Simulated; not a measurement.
Some values are withheld and marked by numbers in brackets.

```xyz
5
Lattice="4.321 0.000 0.000 0.000 4.321 0.000 0.000 0.000 4.321" Properties=species:S:1:pos:R:3 pbc="T T T" subject="KCaF3 (model cell, started as cubic perovskite with Ca in the octahedra): from the cell to its phonons" method="DFT LDA, scalar-relativistic, plane waves, PAW" program="unnamed code" settings_of_one_run="cutoff 420 eV, 8×8×8 k-mesh, 4×4×4 q-mesh, fixed occupations" cost="2 runs, 13 min in all on 4 threads of Arm Neoverse V1, shared host (the runs of this entry)" notes="The structure was built from a prototype and need not be the compound’s stable phase. The program’s warnings: vibrations at or below zero. The starting cell was built on a prototype and not taken from a measurement, so the phase need not exist. These are harmonic frequencies at zero temperature: anharmonic shifts, linewidths and thermal expansion are left out." space_group_within_0p01_a="Pm-3m" volume_per_atom="16.1 Å³" gap_on_the_k_mesh="6.31 eV" highest_optical_mode_at_the_zone_centre_no_lo_to_term="[1]" top_of_the_zone_centre_spectrum_with_the_field="556 cm⁻¹" lowest_optical_zone_centre_mode="-65.6 cm⁻¹" mean_high_frequency_dielectric_constant="2.14" largest_born_charge_third_of_the_trace="2.34 e" lowest_mode_on_the_q_mesh_acoustic_modes_at_gamma_apart="-113 cm⁻¹" highest_frequency_on_the_path_or_at_a_solved_wavevector="556 cm⁻¹" imaginary_modes_on_the_4x4x4_q_mesh="yes"
K     0.000    0.000    0.000
Ca    2.160    2.160    2.160
F     2.160    2.160    0.000
F     2.160    0.000    2.160
F     0.000    2.160    2.160
```

Q: Give the missing entries.

[1] highest optical mode at the zone centre (no LO-TO term) (KCaF3 (model cell, started as cubic perovskite with Ca in the octahedra)): 472 cm⁻¹. Without the field, the optical modes at Γ span -66 to 472 cm⁻¹ (negative means imaginary).

[Logs are printed without paths, hosts, clocks, repeated set-up lines and the standing remarks that a program may print on its own settings, such as how far it seeks lower states.]

[Hosts, paths, dates, database ids (printed as entryN), source tags and the programs' standing remarks are cut or masked in the printed files.]
